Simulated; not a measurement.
# Calculated records

## SrGeB in the AlB2 type: phonon-mediated transition temperature

It takes space group P-6m2 (No. 187, hexagonal). Conventional cell: a = 3.715 Å, b = 3.715 Å, c = 4.725 Å, α = 90.00°, β = 90.00°, γ = 120.00°. Sr has 6 B at 3.19 Å and 6 Ge at 3.19 Å nearest. Nearest to B lie 3 Ge at 2.14 Å and 6 Sr at 3.19 Å. Ge has 3 B at 2.14 Å and 6 Sr at 3.19 Å nearest. Farther neighbours are not listed.

```yaml
method: DFT PBE, scalar-relativistic, plane waves, PAW; PAW set soft_1
program: unnamed code
settings_of_one_run: cutoff 420 eV, 9×9×6 k-mesh, Methfessel-Paxton occupations, smearing width 0.2 eV, 12×12×8 scattering mesh, 3×3×2 q-mesh, PAW set soft 1
cost: 9 runs, 19 min in all on 4 threads of Arm Neoverse V1, shared host (the runs of this entry)
notes: The structure was built from a prototype and need not be the compound’s stable phase. The resistivity is not converged: the component that moves most changes by 95 % between the two finest meshes at 300 K. The structure is a hand-built model. By the run’s own test λ is not converged in the fine mesh: it moves by 2 % between the two finest, and by up to 3 % in the other runs. The run’s transport test calls it not converged in the mesh; ρ(300 K) moves by 95 % in the component that moves most. The compound is a prototype filled by a generator; whether it can be made, and whether it orders so, was not tested. μ* is a typed number, phonons are harmonic, and spin fluctuations are left out; at μ* = 0.13 McMillan’s formula turns 1 % in λ into about 4.1 % in Tc.
meshes: q 3×3×2, k 9×9×6, scattering 12×12×8
coupling_constant_lambda: 0.566
log_mean_phonon_energy_omega_log: 19.6 meV
allen_dynes_tc_at_mu_star_0p1: 4.46 K
allen_dynes_tc_at_mu_star_0p13: 3 K
anisotropic_eliashberg_tc_at_mu_star_0p1: 4.12 K
anisotropic_eliashberg_tc_at_mu_star_0p13: 2.74 K
```

In the last run (PBE, q 3×3×2, k 9×9×6, scattering 12×12×8), with λ = 0.57 and ħω_log = 19.6 meV, Tc at μ* = 0.13 is 2.9 K by McMillan's formula, 3 K by Allen and Dynes's and 2.7 K by the anisotropic Eliashberg equations. Raising μ* from 0.10 to 0.16 lowers the Allen–Dynes value from 4.5 to 1.8 K.

[Logs are printed without paths, hosts, clocks, repeated set-up lines and the standing remarks that a program may print on its own settings, such as how far it seeks lower states.]

[Hosts, paths, dates, database ids (printed as entryN), source tags and the programs' standing remarks are cut or masked in the printed files.]
